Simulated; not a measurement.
# Calculated records

How Mo(100) screens a field. The cell holds 7 atoms: 7 Mo. Cell: a = 3.150 Å, b = 3.150 Å, c = 27.450 Å, α = 90.0°, β = 90.0°, γ = 90.0°. Vacuum lies along c. The calculation used plane-wave DFT, PBE, built-in PAW (and 1 further level or step), with cutoff 420 eV, 16×16×1 k-mesh, Fermi-Dirac occupations, smearing width 0.1 eV, metal Mo, face 100, 7 layers in one of its runs. The work function is 3.95 eV. The image plane, upper face is 2.20 Å, the induced electrons on the upper face over ε₀E are -0.998 and the equivalent conductor thickness p/(ε₀AE) is 13.8 Å. The inner field over outer field is 2.7e-4. It took 10 runs, 4.5 min in all on 2 threads of Intel Xeon 6975P-C (Granite Rapids), shared host (the runs of this entry). The induced charge has its centre 2.20 Å outside the outermost atoms; this is the plane from which a capacitor's gap or an image potential counts. The equivalent conductor thickness exceeds the distance between the outer atoms by 4.38 Å, about the sum of the two image-plane distances. The program's warnings: xc potential rough in thin density. The atoms are held at bulk positions with the tabulated experimental lattice constant.

```xyz
7
Lattice="3.1500 0.0000 0.0000 0.0000 3.1500 0.0000 0.0000 0.0000 27.4500" Properties=species:S:1:pos:R:3
Mo    0.0000    0.0000    9.0000
Mo    1.5750    1.5750   10.5750
Mo    0.0000    0.0000   12.1500
Mo    1.5750    1.5750   13.7250
Mo    0.0000    0.0000   15.3000
Mo    1.5750    1.5750   16.8750
Mo    0.0000    0.0000   18.4500
```

[Logs are printed without paths, hosts, clocks, repeated set-up lines and the standing remarks that a program may print on its own settings, such as how far it seeks lower states.]

[Hosts, paths, dates, database ids (printed as entryN), source tags and the programs' standing remarks are cut or masked in the printed files.]

[Maps of the electrostatic potential energy from the program leave out the sawtooth potential of an applied field or a dipole correction, so their vacuum need not be flat; planar profiles and work functions include it.]
